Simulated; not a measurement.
# BaTiO3 (Barioperovskite, Amm2): modes against uniaxial strain along c

Aim: how do the optical modes of BaTiO3 (Barioperovskite, Amm2) shift and split under this strain?

Calculated with an electronic-structure code; DFT LDA, scalar-relativistic, plane waves, PAW; PAW set soft_1.

## Step 1: The starting structure

The structure is orthorhombic, space group Amm2 (No. 38). The conventional cell has a = 3.986 Å, b = 5.674 Å, c = 5.690 Å, α = 90.00°, β = 90.00°, γ = 90.00°. Nearest to O lie 2 Ti at 2.00 Å and 4 Ba at 2.77 to 2.92 Å. Nearest to O lie 2 Ti at 1.93 to 2.09 Å and 4 Ba at 2.81 to 2.84 Å. Nearest to Ti lie 6 O at 1.93 to 2.09 Å. Nearest to Ba lie 12 O at 2.77 to 2.92 Å. Farther neighbours and most contacts between anions are not listed.

Coordinates:

```cif
data_structure
_symmetry_space_group_name_H-M 'P 1'
_symmetry_Int_Tables_number 1
_cell_length_a 3.9855
_cell_length_b 4.0178
_cell_length_c 4.0178
_cell_angle_alpha 89.834
_cell_angle_beta 90.000
_cell_angle_gamma 90.000
_cell_volume 64.34
loop_
_atom_site_label
_atom_site_type_symbol
_atom_site_fract_x
_atom_site_fract_y
_atom_site_fract_z
_atom_site_occupancy
O1 O 0.00000 0.48740 0.48740 1
O2 O 0.50000 0.50524 0.99184 1
O3 O 0.50000 0.99184 0.50524 1
Ti4 Ti 0.50000 0.51240 0.51240 1
Ba5 Ba 0.00000 0.00000 0.00000 1
```

## Step 2: A rough relaxation first

The start is far from rest, so a relaxation with loose tolerances brings it close first.

input.yaml

```yaml
crystal:
  lattice:
    - [3.9855, 0.0, 0.0]
    - [0.0, 2.8369, 2.84515]
    - [0.0, -2.8369, 2.84515]
  atoms:
    - { symbol: O, position: [0.0, 0.4874, 0.4874] }
    - { symbol: O, position: [0.5, 0.50524, 0.99184] }
    - { symbol: O, position: [0.5, 0.99184, 0.50524] }
    - { symbol: Ti, position: [0.5, 0.5124, 0.5124] }
    - { symbol: Ba, position: [0.0, 0.0, 0.0] }
kpoints:
  mp_grid: { grid: [6, 6, 6] }
hamiltonian:
  xc: lda
  pseudopotentials: { kind: paw, paw: { folder: soft_1 }, xc_functional: pbe }
scf:
  occupations: { method: gaussian, width: 0.1 }
output:
  forces: true
  stress: true
  eigenvalues: true
relax:
  adjacent_minimum: "off"
  f_tol: 0.05
  max_steps: 80
  cell: { stress_tol: 0.5 }
```

Started as:

```console
$ dft run input.yaml --threads 8 --pin off --max-ram 20480MiB --backend cpu --events-out ev --progress --plain --runs-dir out
```

Numbers of over 12 decimals in the logs are rounded to 6 here.

The program printed:

```text
The last accepted step is kept in <dir> (removed where the run ends without a failure and the disk answers)
Engine: dft, aarch64-unknown-linux-gnu
Pseudopotentials: kind: paw
Pseudopotential: O, paw, valence charge 6, recommended cutoff 420 eV (normal), soft_1/O.paw
Pseudopotential: Ti, paw, valence charge 12, recommended cutoff 420 eV (normal), soft_1/Ti.paw
[...]
cell:  # Å, volume = 61.4738 Å³
    - [3.922116, 6.663293208482651e-18, 0]
    - [4.7429673825478116e-18, 2.796575, 2.802291]
    - [-4.742967382547873e-18, -2.796575, 2.802291]
  atoms:
    - { symbol: O, position: [0, 0.493702, 0.493702] }
    - { symbol: O, position: [0.5, 0.493815, 0.988508] }
    - { symbol: O, position: [0.5, 0.988508, 0.493815] }
    - { symbol: Ti, position: [0.5, 0.515646, 0.515646] }
    - { symbol: Ba, position: [0, 0.0052101, 0.0052101] }
[key lines of the parts left out:]
SCF converged after 6 iterations
Free energy (F): -9904.639949 eV
Fermi energy:    11.517328 eV
P = ⅓ Tr σ = -0.1874 GPa (-1.874 kbar)
```

Wall time 11 s (8 threads of Arm Neoverse V2, shared host); peak memory 0.54 GiB; 79 s of CPU time.

Step by step:

| step | energy less that of the first step (eV) | largest force component (eV/Å) | pressure (GPa) | volume (Å³) |
| --- | --- | --- | --- | --- |
| 1 | 0.0000 | 0.3166 | -8.62 | 64.34 |
| 2 | -0.0979 | 0.3951 | 1.17 | 60.94 |
| 3 | -0.1055 | 0.2112 | 0.60 | 61.04 |
| 4 | -0.1100 | 0.0758 | -0.14 | 61.31 |
| 5 | -0.1104 | 0.0763 | 0.00 | 61.28 |
| 6 | -0.1107 | 0.0678 | -0.11 | 61.36 |
| 7 | -0.1110 | 0.0190 | 0.01 | 61.47 |
| 8* | -0.1032 | 0.0195 | -0.19 | 61.47 |

Relaxation steps marked * repeat the geometry before them on a plane-wave basis chosen anew for their cell, so energy and pressure can jump there.

The run keeps the 4 symmetry operations that it works with, so distortions that break them were not tested.

| conventional cell, symmetrised | before | after | change |
| --- | --- | --- | --- |
| a (Å) | 3.986 | 3.922 | -1.6 % |
| b (Å) | 5.674 | 5.593 | -1.4 % |
| c (Å) | 5.690 | 5.605 | -1.5 % |
| volume (Å³/atom) | 12.87 | 12.29 | -4.5 % |

The atoms that moved most (Å, as changes of fractional coordinates times the final cell):

| atom | dx | dy | dz | length |
| --- | --- | --- | --- | --- |
| O2 | 0.000 | -0.023 | -0.041 | 0.047 |
| O3 | 0.000 | 0.023 | -0.041 | 0.047 |
| O1 | 0.000 | 0.000 | 0.035 | 0.035 |
| Ba5 | 0.000 | 0.000 | 0.029 | 0.029 |
| Ti4 | 0.000 | 0.000 | 0.018 | 0.018 |

Final coordinates:

```xyz
5
Lattice="3.9221 0.0000 0.0000 0.0000 2.7966 2.8023 0.0000 -2.7966 2.8023" Properties=species:S:1:pos:R:3 pbc="T T T"
O     0.0000    0.0000    2.7670
O     1.9611   -1.3834    4.1539
O     1.9611    1.3834    4.1539
Ti    1.9611    0.0000    2.8900
Ba    0.0000    0.0000    0.0292
```

Numbers from this step:

```
pressure          : -0.1874 GPa
gap on the k-mesh : 2.045 eV
volume per atom   : 12.29 Å³
```

In this step the volume went from 12.87 to 12.29 Å³/atom.

## Step 3: Relaxation

Harmonic phonons are second derivatives at a point where the forces vanish, and they are wanted at zero stress, so atoms and cell are relaxed first.

input.yaml

```yaml
crystal:
  lattice:
    - [3.9221160255, 0.0, 0.0]
    - [0.0, 2.796575344, 2.8022910327]
    - [0.0, -2.796575344, 2.8022910327]
  atoms:
    - { symbol: O, position: [0.0, 0.4937021781, 0.4937021781] }
    - { symbol: O, position: [0.5, 0.4938145003, 0.9885076675] }
    - { symbol: O, position: [0.5, 0.9885076675, 0.4938145003] }
    - { symbol: Ti, position: [0.5, 0.5156455505, 0.5156455505] }
    - { symbol: Ba, position: [0.0, 0.0052101035, 0.0052101035] }
kpoints:
  mp_grid: { grid: [8, 8, 8] }
hamiltonian:
  xc: lda
  pseudopotentials: { kind: paw, paw: { folder: soft_1 }, xc_functional: pbe }
scf:
  occupations: { method: gaussian, width: 0.02 }
output:
  forces: true
  stress: true
  eigenvalues: true
relax:
  adjacent_minimum: "off"
  f_tol: 0.005
  max_steps: 80
  cell: { stress_tol: 0.05 }
```

The program printed:

```text
[...]
Crystal: 5 atoms, lattice volume = 61.474 Å³
Basis set: ecut = 420 eV, 1213 PW (Γ)
Bands: 25, of which v1, the nominal top of the filled ones, is band 20 counted from 1 (19 counted from 0)
Symmetry: 4 space group operations
[...]
k-points: 105 of 512 (time reversal used)
[...]
cell:  # Å, volume = 61.3830 Å³
    - [3.924029, 0, -4.620092504507112e-19]
    - [-3.300984395017763e-19, 2.794421, 2.798942]
    - [-3.3009843950178508e-19, -2.794421, 2.798942]
  atoms:
    - { symbol: O, position: [0, 0.493343, 0.493343] }
    - { symbol: O, position: [0.5, 0.494508, 0.988937] }
    - { symbol: O, position: [0.5, 0.988937, 0.494508] }
    - { symbol: Ti, position: [0.5, 0.515040, 0.515040] }
    - { symbol: Ba, position: [0, 0.00505343, 0.00505343] }
[key lines of the parts left out:]
SCF converged after 8 iterations
Free energy (F): -9904.640026 eV
Fermi energy:    11.531059 eV
P = ⅓ Tr σ = -0.0196 GPa (-0.196 kbar)
```

The job ended after 19 s (8 threads; peak memory 0.59 GiB).

Relaxation path:

| step | energy less that of the first step (eV) | largest force component (eV/Å) | pressure (GPa) | volume (Å³) |
| --- | --- | --- | --- | --- |
| 1 | 0.0000 | 0.0181 | -0.19 | 61.47 |
| 2 | -0.0003 | 0.0090 | 0.02 | 61.41 |
| 3 | -0.0004 | 0.0167 | 0.04 | 61.40 |
| 4 | -0.0004 | 0.0109 | 0.00 | 61.41 |
| 5 | -0.0004 | 0.0442 | -0.02 | 61.31 |
| 6 | -0.0005 | 0.0020 | -0.01 | 61.38 |
| 7* | -0.0001 | 0.0020 | -0.02 | 61.38 |

Relaxation steps marked * repeat the geometry before them on a plane-wave basis chosen anew for their cell, so energy and pressure can jump there. Relaxation step 5 was tried and not accepted.

The run keeps the 4 symmetry operations that it works with, so distortions that break them were not tested.

| conventional cell, symmetrised | before | after | change |
| --- | --- | --- | --- |
| a (Å) | 3.922 | 3.924 | +0.0 % |
| b (Å) | 5.593 | 5.589 | -0.1 % |
| c (Å) | 5.605 | 5.598 | -0.1 % |
| volume (Å³/atom) | 12.29 | 12.28 | -0.1 % |

The relaxed structure:

```cif
data_structure
_symmetry_space_group_name_H-M 'P 1'
_symmetry_Int_Tables_number 1
_cell_length_a 3.9240
_cell_length_b 3.9551
_cell_length_c 3.9551
_cell_angle_alpha 89.907
_cell_angle_beta 90.000
_cell_angle_gamma 90.000
_cell_volume 61.38
loop_
_atom_site_label
_atom_site_type_symbol
_atom_site_fract_x
_atom_site_fract_y
_atom_site_fract_z
_atom_site_occupancy
O1 O 0.00000 0.49334 0.49334 1
O2 O 0.50000 0.49451 0.98894 1
O3 O 0.50000 0.98894 0.49451 1
Ti4 Ti 0.50000 0.51504 0.51504 1
Ba5 Ba 0.00000 0.00505 0.00505 1
```

This step gave:

```yaml
pressure: -0.01964 GPa
gap_on_the_k_mesh: 2.031 eV
volume_per_atom: 12.28 Å³
```

In this step the volume went from 12.29 to 12.28 Å³/atom.

## Step 4: Tight relaxation

Phonons need small forces and stress, so the relaxation is finished with tight tolerances on 8×8×8 k points.

input.yaml, the sections that differ from step 3:

```yaml
crystal:
  lattice:
    - [3.9240292215, 0.0, 0.0]
    - [0.0, 2.7944207248, 2.7989419089]
    - [0.0, -2.7944207248, 2.7989419089]
  atoms:
    - { symbol: O, position: [0.0, 0.4933427498, 0.4933427498] }
    - { symbol: O, position: [0.5, 0.4945075461, 0.9889366771] }
    - { symbol: O, position: [0.5, 0.9889366771, 0.4945075461] }
    - { symbol: Ti, position: [0.5, 0.5150396014, 0.5150396014] }
    - { symbol: Ba, position: [0.0, 0.0050534255, 0.0050534255] }
scf:
  occupations: { method: fixed }
relax:
  adjacent_minimum: "off"
  f_tol: 0.001
  max_steps: 60
  cell: { stress_tol: 0.01 }
# kpoints, hamiltonian, output: as in step 3
```

The program printed:

```text
[...]
Crystal: 5 atoms, lattice volume = 61.383 Å³
Basis set: ecut = 420 eV, 1213 PW (Γ)
Bands: 25, of which v1, the nominal top of the filled ones, is band 20 counted from 1 (19 counted from 0)
Symmetry: 4 space group operations
[...]
k-points: 105 of 512 (time reversal used)
[...]
cell:  # Å, volume = 61.3782 Å³
    - [3.924190, 0, 0]
    - [0, 2.794054, 2.798976]
    - [0, -2.794054, 2.798976]
  atoms:
    - { symbol: O, position: [0, 0.493347, 0.493347] }
    - { symbol: O, position: [0.5, 0.494483, 0.988917] }
    - { symbol: O, position: [0.5, 0.988917, 0.494483] }
    - { symbol: Ti, position: [0.5, 0.515058, 0.515058] }
    - { symbol: Ba, position: [0, 0.00507426, 0.00507426] }
[key lines of the parts left out:]
SCF converged after 5 iterations
Free energy (F): -9904.640022 eV
Fermi energy:    10.516475 eV
P = ⅓ Tr σ = 0.0001 GPa (0.001 kbar)
```

The job ended after 16 s (8 threads; peak memory 0.59 GiB).

Little changed from the start: no atom moved by 0.005 Å and no cell edge by 0.1 %.

Numbers from this step:

- pressure: 7.36e-5 GPa
- gap on the k-mesh: 2.032 eV

The largest force component left is 0.52 meV/Å and the pressure is 0.000 GPa, within the tolerances set. The cell now holds 12.28 Å³/atom.

(Part 1 of 4 ends here.)

[Logs are printed without paths, hosts, clocks, repeated set-up lines and the standing remarks that a program may print on its own settings, such as how far it seeks lower states.]

[Hosts, paths, dates, database ids (printed as entryN), source tags and the programs' standing remarks are cut or masked in the printed files.]
